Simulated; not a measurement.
## SnC (honeycomb monolayer): band edges against the vacuum level

Aim: where the band edges of SnC (honeycomb monolayer) lie below the vacuum, level by level.

Program: an electronic-structure code. Level of theory: density functionals and G0W0, plane waves, PAW, Coulomb interaction cut off across the vacuum. Results are calculated unless marked as measured.

### Step 1. Set-up

The cell holds 2 atoms: 1 Sn and 1 C. Cell: a = 3.594 Å, b = 3.594 Å, c = 23.200 Å, α = 90.0°, β = 90.0°, γ = 120.0°. Vacuum lies along c.

The structure was relaxed with PBE. The runs that relaxed it are not among those shown. The Coulomb interaction is cut off across the vacuum.

### Step 2. PBE, 6×6×1 mesh

The cheap functional maps the bands first; the places of the edges decide which points the dearer methods must see.

This step: DFT, PBE, plane waves, PAW; PAW set soft_1.

File input.yaml:

```yaml
crystal:
  lattice:
    - [3.5943017219, 0.0, 0.0]
    - [-1.7971508609, 3.1127566001, 0.0]
    - [0.0, 0.0, 23.2]
  atoms:
    - { symbol: Sn, position: [0.3333333333, 0.6666666667, 0.4999116501] }
    - { symbol: C, position: [0.6666666667, 0.3333333333, 0.5000883499] }
  periodic: [true, true, false]
kpoints:
  mp_grid: { grid: [6, 6, 1] }
  band_path:
    path:
      - [0, 0, 0]
      - [0.5, 0, 0]
      - [0.3333333333333, 0.3333333333333, 0]
      - [0, 0, 0]
    npoints: 10
hamiltonian:
  xc: pbe
  pseudopotentials: { kind: paw, paw: { folder: soft_1 } }
scf:
  occupations: { method: fermi_dirac, width: 0.02 }
  n_extra_bands: 4
output:
  eigenvalues: true
  write_density: true
  write_potential: true
  elf: true
  volumetric_format: npy
```

Command:

```
> dft run input.yaml --threads 4 --pin off --max-ram 17510MiB --backend cpu --events-out ev --progress --plain --runs-dir out
```

Numbers of over 12 decimals in the logs are rounded to 6 here.

Output:

```text
scf.n_extra_bands = 4 over 9 filled bands (N_el = 18.0): the run solves 13 bands
Engine: dft, aarch64-unknown-linux-gnu
Pseudopotentials: kind: paw
Pseudopotential: Sn, paw, valence charge 14, recommended cutoff 420 eV (normal), soft_1/Sn.paw
Pseudopotential: C, paw, valence charge 4, recommended cutoff 420 eV (normal), soft_1/C.paw
Functional definition: PBE
  parameter kappa = 0.804
  parameter beta = 0.066725
  exchange = pbe_x(kappa = kappa, mu = beta*pi^2/3)
  correlation = pbe_c(beta = beta)
Crystal: 2 atoms, lattice volume = 259.566 Å³
Basis set: ecut = 420 eV, 4985 PW (Γ)
Bands: 13, of which v1, the nominal top of the filled ones, is band 9 counted from 1 (8 counted from 0)
Symmetry: 6 space group operations
Space group: P3m1 (ITA 156), of the structure as read, at distance tolerance 6.4e-5 Å
k-points: 7 of 36 (time reversal used)
Non-local potential: Sn, projectors of the file, l = 0: 2, l = 1: 2, l = 2: 2, l = 3: 1
Non-local potential: C, projectors of the file, l = 0: 2, l = 1: 2, l = 2: 1
PAW form: soft (Blöchl's): semilocal exchange-correlation on the pseudo side does not see the compensation charge
PAW one-centre angular grid: Sn, 590 points (default); XC on 64 Gauss nodes
PAW one-centre angular grid: C, 110 points (default); XC on 64 Gauss nodes
Initial density: superposition of atomic densities (neutral atoms: chi_scale 0, normalization atom)
Initial wavefunctions: pseudopotential atomic-orbital guess
Functional: x = pbe(κ = 0.804, μ = 0.219515), c = pbe(β = 0.066725)
SCF iter   1: F=—  HF=-6275.109251 eV  |F-HF|=—  |Δ(HF+E_count)|=         —  Δρ=4.63e-2  dr2=9.90e0  ethr=3.10e-3  ⟨swp⟩=11.4  Hψ=858  notcnv=0
preconditioner: auto → none  [insulator: Δε(μ)=2.093 eV  Ē_g=18.686 eV  σ=0.020 eV  W_gap=1.00  n_scr=12 (ndim 8)  ℏωp=9.8 eV  f_vac=0.771  D(μ)=0.00/eV (n_scr^D=0)  ε∞_Penn≈1.3]
SCF iter   2: F=—  HF=-6273.658456 eV  |F-HF|=—  |Δ(HF+E_count)|=    1.45e0  Δρ=3.57e-2  dr2=4.37e0  ethr=3.10e-3  ⟨swp⟩=5.4  Hψ=351  notcnv=0
SCF iter   3: F=—  HF=-6272.578915 eV  |F-HF|=—  |Δ(HF+E_count)|=    1.08e0  Δρ=6.62e-3  dr2=7.67e-2  ethr=3.10e-3  ⟨swp⟩=4.3  Hψ=261  notcnv=0
SCF iter   4: F=—  HF=-6272.579727 eV  |F-HF|=—  |Δ(HF+E_count)|=   8.12e-4  Δρ=2.77e-3  dr2=3.13e-2  ethr=4.26e-4  ⟨swp⟩=5.6  Hψ=277  notcnv=0
SCF iter   5: F=—  HF=-6272.573127 eV  |F-HF|=—  |Δ(HF+E_count)|=   6.60e-3  Δρ=1.06e-3  dr2=7.00e-3  ethr=1.74e-4  ⟨swp⟩=6.4  Hψ=276  notcnv=0
SCF iter   6: F=—  HF=-6272.571617 eV  |F-HF|=—  |Δ(HF+E_count)|=   1.51e-3  Δρ=5.92e-4  dr2=8.39e-4  ethr=3.89e-5  ⟨swp⟩=6.4  Hψ=289  notcnv=0  defer=1
SCF iter   7: F=—  HF=-6272.571384 eV  |F-HF|=—  |Δ(HF+E_count)|=   2.33e-4  Δρ=1.85e-4  dr2=7.63e-5  ethr=4.66e-6  ⟨swp⟩=3.7  Hψ=188  notcnv=0
SCF iter   8: F=—  HF=-6272.571377 eV  |F-HF|=—  |Δ(HF+E_count)|=   7.21e-6  Δρ=3.55e-5  dr2=3.07e-6  ethr=4.24e-7  ⟨swp⟩=3.1  Hψ=165  notcnv=0
SCF iter   9: F=—  HF=-6272.571377 eV  |F-HF|=—  |Δ(HF+E_count)|=   6.45e-7  Δρ=8.43e-6  dr2=1.69e-7  ethr=1.71e-8  ⟨swp⟩=2.7  Hψ=186  notcnv=0
SCF iter  10: F=-6272.571377 eV  HF=-6272.571377 eV  |F-HF|=2.62e-9  |Δ(HF+E_count)|=   4.10e-8  Δρ=1.22e-6  dr2=4.57e-9  ethr=5.56e-10  ⟨swp⟩=7.9  Hψ=491  notcnv=0
SCF 1 converged in 10 iterations: F = -6272.571377 eV  dr2 = 4.57e-9
[...]
NSCF: frozen V_eff on 31 k-points
WARN: The output density's exchange-correlation potential varies sharply where the density is thin. Do not read a vacuum level from v_tot or v_xc, or from such a field of the output density. On a cell that repeats whose density bears no net charge and no dipole along the vacuum's axis use v_es (v_loc + v_h of the components); under efield.dipole_correction with no amplitude use v_es + v_field, which holds any externa [...]
SCF converged after 10 iterations
Free energy (F): -6272.571377 eV
Harris-Foulkes:  -6272.571377 eV  (|F-HF|=2.62e-9)
Internal energy: -6272.571377 eV  (E = F + TS)
E sigma→0 (E₀):  -6272.571377 eV
Fermi energy:    -4.063572 eV
--- Per-component energies (eV) ---
  E_band       = -332.675721
  E_kinetic    = 251.170003
  E_local      = -14744.260003  (includes V_loc(G=0)·N_el)
  E_nonlocal   = 168.813780
  E_hartree    = 7230.015629
  E_xc         = -170.539359
  E_vxc        = -135.175488  (∫ρ·V_xc dr)
  E_paw        = -4470.767175  (= ΣΔE_a)
  E_vpaw       = -333.255148  (= ΣTr[D̂ρ^β])
  E_aug_tail   = 0.000323  (compensation charges beyond the density's cutoff)
  E_ewald      = 5462.995425
  E_smearing   = -0.000000  (= −TS)
  E_closure    = -0.000000  (closes the sum)
  Σ components = -6272.571377   (vs F -6272.571377, Δ=0.00e0)
--- Band table (eV; the first three rows and the last of 7) ---
  k-point 0: bands = [... 5 lower, -16.8628, -7.4936, -5.2041, -5.2041, -3.6087, -0.6070 (-0.6104°), -0.5626, 0.5953]
  k-point 1: bands = [... 5 lower, -16.5117, -7.3473, -7.0952, -5.7892, -2.3234, -0.4045 (-0.4054°), -0.1115, 0.7749]
  k-point 2: bands = [... 5 lower, -15.5080, -10.1496, -6.7089, -6.0158, -1.7642, -1.1950, 0.6249, 1.5529]
  k-point 6: bands = [... 5 lower, -14.0406, -11.6765, -9.1467, -4.5324, -2.4953, 0.6019, 1.8476, 2.7182]
  ° read free of the cell's end (the report's vacuum.weakly_bound_levels)
```

Elapsed: 2.3 s, on 4 threads of Arm Neoverse V1, shared host; peak memory 0.43 GiB; 8.2 s of CPU time.

This step gave:

```
filled bands                    : 9
gap                             : 0.9237 eV
valence top at                  : K
conduction bottom at            : Γ
least direct gap                : 1.595 eV
cell height                     : 23.2 Å
thickness between outer atoms   : 0.004099 Å
ionisation potential (top face) : 4.539 eV
electron affinity (top face)    : 3.615 eV
```

The gap is indirect, with the least direct gap 0.67 eV higher.

The planar mean of the electrostatic potential energy by height above the sheet's middle:

```
height above the sheet's middle (Å)  planar mean of the electrostatic potential energy (eV)
                              -6.96                                                -0.00649
                              -6.53                                                -0.00647
                              -6.24                                                -0.00647
                              -5.80                                                -0.00651
                              -5.51                                                -0.00652
                              -5.08                                                -0.00652
                              -4.64                                                -0.00670
                              -4.35                                                -0.00694
                              -3.92                                                -0.00790
                              -3.62                                                -0.00970
                              -3.19                                                 -0.0174
                              -2.75                                                 -0.0423
                              -2.46                                                 -0.0852
                              -2.03                                                  -0.261
                              -1.74                                                  -0.560
                              -1.30                                                   -1.77
                              -0.87                                                   -6.05
                              -0.58                                                   -11.4
                              -0.14                                                   -16.0
                               0.14                                                   -16.0
                               0.58                                                   -11.4
                               0.87                                                   -6.00
                               1.30                                                   -1.75
                               1.74                                                  -0.542
                               2.03                                                  -0.245
                               2.46                                                 -0.0713
                               2.75                                                 -0.0288
                               3.19                                                -0.00430
                               3.62                                                 0.00330
                               3.92                                                 0.00507
                               4.35                                                 0.00601
                               4.64                                                 0.00625
                               5.08                                                 0.00643
                               5.51                                                 0.00643
                               5.80                                                 0.00644
                               6.24                                                 0.00648
                               6.53                                                 0.00648
                               6.96                                                 0.00645
```

### Step 3. HSE06, 6×6×1 mesh

The screened hybrid is the usual rung above semilocal functionals: a quarter of exact exchange, cut off beyond a few ångström.

This step: DFT, HSE06, plane waves, PAW; PAW set soft_1.

File input.yaml:

```yaml
crystal:
  lattice:
    - [3.5943017219, 0.0, 0.0]
    - [-1.7971508609, 3.1127566001, 0.0]
    - [0.0, 0.0, 23.2]
  atoms:
    - { symbol: Sn, position: [0.3333333333, 0.6666666667, 0.4999116501] }
    - { symbol: C, position: [0.6666666667, 0.3333333333, 0.5000883499] }
  periodic: [true, true, false]
kpoints:
  mp_grid: { grid: [6, 6, 1] }
  band_path:
    path: [[0.0, 0.0, 0.0], [0.5, 0.0, 0.0], [0.3333333333, 0.3333333333, 0.0]]
    npoints: 1
hamiltonian:
  xc: hse06
  pseudopotentials: { kind: paw, paw: { folder: soft_1 } }
scf:
  occupations: { method: fixed }
  n_extra_bands: 4
  convergence: { dr2_threshold: 1.0e-10 }
output:
  eigenvalues: true
```

Output:

```text
[...]
davidson cushion auto → on  (no smearing: the cushion is to keep the highest requested band from converging to the state above it; pin scf.eigensolver.cushion to override)
Crystal: 2 atoms, lattice volume = 259.566 Å³
Basis set: ecut = 420 eV, 4985 PW (Γ)
Bands: 13, of which v1, the nominal top of the filled ones, is band 9 counted from 1 (8 counted from 0)
Symmetry: 6 space group operations
[...]
k-points: 7 of 36 (time reversal used)
[...]
iter 1 solved again at ethr=5.49e-2 eV; its pass at ethr=1.00e-1 eV (dr2=9.89e0 eV) is discarded
[...]
SCF iter   8: F=-6272.573967 eV  HF=-6272.573968 eV  |F-HF|=1.03e-6  |Δ(HF+E_count)|=   1.65e-5  Δρ=4.37e-5  dr2=4.33e-6  ethr=5.05e-7  ⟨swp⟩=4.0  Hψ=261  notcnv=0  defer=4
SCF 1 stopped early in 8 iterations: F = -6272.573967 eV  dr2 = 4.33e-6
[...]
NSCF: frozen V_eff on 3 k-points
hybrid SCF converged: 2 outer / 13 inner (+8 warm-up), last move |dexx| = 4.14e-7 eV, tail = 5.98e-9 eV
Stability not checked: this state was not tested for a lower state beside it, because the functional holds exact exchange (a hybrid, or Hartree-Fock), whose exchange loop this test does not read (fock_operator; see scf.lower_state_search)
Free energy (F): -6276.621936 eV
Frozen-core exchange: fock
[...]
Internal energy: -6276.621936 eV  (E = F + TS)
E sigma→0 (E₀):  -6276.621936 eV
Fermi energy:    -4.927789 eV
[...]
--- Band table (eV; the first three rows and the last of 7) ---
  k-point 0: bands = [... 5 lower, -18.6013, -8.2354, -5.6688, -5.6688, -3.1716, -0.4339, -0.3722, 0.7308]
  k-point 1: bands = [... 5 lower, -18.2177, -7.9322, -7.7832, -6.3046, -1.9014, -0.1057, 0.1091, 0.9784]
  k-point 2: bands = [... 5 lower, -17.1299, -11.0385, -7.3123, -6.5606, -1.2766, -0.7705, 0.8737, 1.6553]
  k-point 6: bands = [... 5 lower, -15.5965, -12.6441, -9.9698, -4.9278, -2.1809, 1.3870, 2.1402, 3.2401]
  the weakly bound empty levels are not read free of the cell's end (exact_exchange)
```

It took 41 s on 4 threads; peak memory 1.4 GiB; 2.6 min of CPU time.

This step gave:

| Item | Value |
| --- | --- |
| gap | 1.756 eV |
| valence top at | K |
| conduction bottom at | Γ |
| least direct gap | 2.497 eV |
| cell height | 23.2 Å |
| thickness between outer atoms | 0.004099 Å |
| ionisation potential (top face) | 4.935 eV |
| electron affinity (top face) | 3.179 eV |
| exact-exchange fraction | 0.25 |

The gap stands +0.83 eV against PBE.

### Step 4. PBE0, 6×6×1 mesh

PBE0 differs from HSE06 by long-range exchange, so the pair shows what that tail is worth.

This step: DFT, PBE0, plane waves, PAW; PAW set soft_1.

Changes to input.yaml since step 3:

```diff
@@ -15,3 +15,3 @@
 hamiltonian:
-  xc: hse06
+  xc: pbe0
   pseudopotentials: { kind: paw, paw: { folder: soft_1 } }
@@ -20,3 +20,2 @@
   n_extra_bands: 4
-  convergence: { dr2_threshold: 1.0e-10 }
 output:
```

Output:

```text
[...]
Crystal: 2 atoms, lattice volume = 259.566 Å³
Basis set: ecut = 420 eV, 4985 PW (Γ)
Bands: 13, of which v1, the nominal top of the filled ones, is band 9 counted from 1 (8 counted from 0)
Symmetry: 6 space group operations
[...]
k-points: 7 of 36 (time reversal used)
[...]
--- Band table (eV; the first three rows and the last of 7) ---
  k-point 0: bands = [... 5 lower, -19.0246, -8.6562, -6.0149, -6.0149, -2.8390, -0.1995, -0.1466, 0.8278]
  k-point 1: bands = [... 5 lower, -18.6403, -8.3084, -8.1994, -6.6598, -1.5537, 0.1622, 0.3404, 1.1129]
  k-point 2: bands = [... 5 lower, -17.5500, -11.4484, -7.6814, -6.9573, -0.9178, -0.4044, 1.1683, 1.8127]
  k-point 6: bands = [... 5 lower, -16.0094, -13.0610, -10.3790, -5.2700, -1.8573, 1.7827, 2.4898, 3.6011]
  the weakly bound empty levels are not read free of the cell's end (exact_exchange)
[key lines of the parts left out:]
Free energy (F): -6275.920295 eV
Fermi energy:    -5.270018 eV
```

Elapsed: 38 s, on 4 threads; peak memory 1.4 GiB.

Numbers from this step:

```yaml
gap: 2.431 eV
valence_top_at: K
conduction_bottom_at: Γ
least_direct_gap: 3.176 eV
ionisation_potential_top_face: 5.278 eV
electron_affinity_top_face: 2.847 eV
```

The gap stands +1.51 eV against PBE.

### Step 5. G0W0@PBE, 91 bands, 6×6×1 mesh

G0W0 replaces the xc potential by the self-energy, built once from these orbitals. Only a window of levels is corrected, while the sums run over the empty bands that the input names. This step takes PAW set soft_1 files.

This step: G0W0 on PBE, plane waves, PAW; PAW set soft_1.

File input.yaml:

```yaml
crystal:
  lattice:
    - [3.5943017219, 0.0, 0.0]
    - [-1.7971508609, 3.1127566001, 0.0]
    - [0.0, 0.0, 23.2]
  atoms:
    - { symbol: Sn, position: [0.3333333333, 0.6666666667, 0.4999116501] }
    - { symbol: C, position: [0.6666666667, 0.3333333333, 0.5000883499] }
  periodic: [true, true, false]
kpoints:
  mp_grid: { grid: [6, 6, 1] }
hamiltonian:
  xc: pbe
  pseudopotentials: { kind: paw, paw: { folder: soft_1 } }
scf:
  occupations: { method: fixed }
gw:
  n_empty_bands: 82
  ecut_chi: 27.0
  qp_bands: [v2, c2]
  qp_kpoints: band_edges
  screening: { model: contour_deformation }
```

Output:

```text
[...]
Crystal: 2 atoms, lattice volume = 259.566 Å³
Basis set: ecut = 420 eV, 4985 PW (Γ)
Bands: 13, of which v1, the nominal top of the filled ones, is band 9 counted from 1 (8 counted from 0)
Symmetry: 6 space group operations
[...]
k-points: 7 of 36 (time reversal used)
[...]
4    11     -0.7655    -6.6666    -3.4302   -10.9862  0.6835     0.1999     0.1240  root
     6     8     -9.1467   -16.9430     3.5877   -13.2285  0.6246    -9.2748    -9.2735  root
     6     9     -4.5323   -15.4065     1.9465   -13.5400  0.6909    -4.4526    -4.4523  root
     6    10     -2.4952    -6.8316    -2.8571   -10.4020  0.7233    -1.7488    -1.7820  root
     6    11      0.6019    -8.7067    -3.7276   -14.4555  0.6518     1.9247     2.6231  root ?
[key lines of the parts left out:]
SCF converged after 10 iterations
Free energy (F): -6272.571377 eV
Fermi energy:    -4.532322 eV
```

Elapsed: 11 s, on 4 threads; peak memory 0.72 GiB; 42 s of CPU time.

This step gave:

- bands summed: 91
- plane waves in the screening matrix: 97
- G0W0 gap on the mesh: 1.743 eV
- k of the valence top: 0.3333, 0.3333, 0
- k of the conduction bottom: 0, 0, 0
- starting gap on the mesh: 0.9237 eV
- least direct G0W0 gap on the computed points: 2.288 eV

The gap on the mesh goes from 0.92 eV to 1.74 eV, a correction of +0.82 eV. Between the two edge states, bare exchange in place of the xc potential would open the gap by 5.82 eV, and correlation takes back 5.00 eV.

(Continued in part 2 of 2.)

[Paths, hosts, dates, memory and timing lines, banners, echoed tables and standing remarks are left out of the program output.]

[Logs are printed without paths, hosts, clocks, repeated set-up lines and the standing remarks that a program may print on its own settings, such as how far it seeks lower states.]

[Runs of the session that timed out or met a known fault of the program may be left out.]

[Cells called generated may have been cut or substituted from an entry of the Crystallography Open Database or the Materials Project.]

[Hosts, paths, dates, database ids (printed as entryN), source tags and the programs' standing remarks are cut or masked in the printed files.]
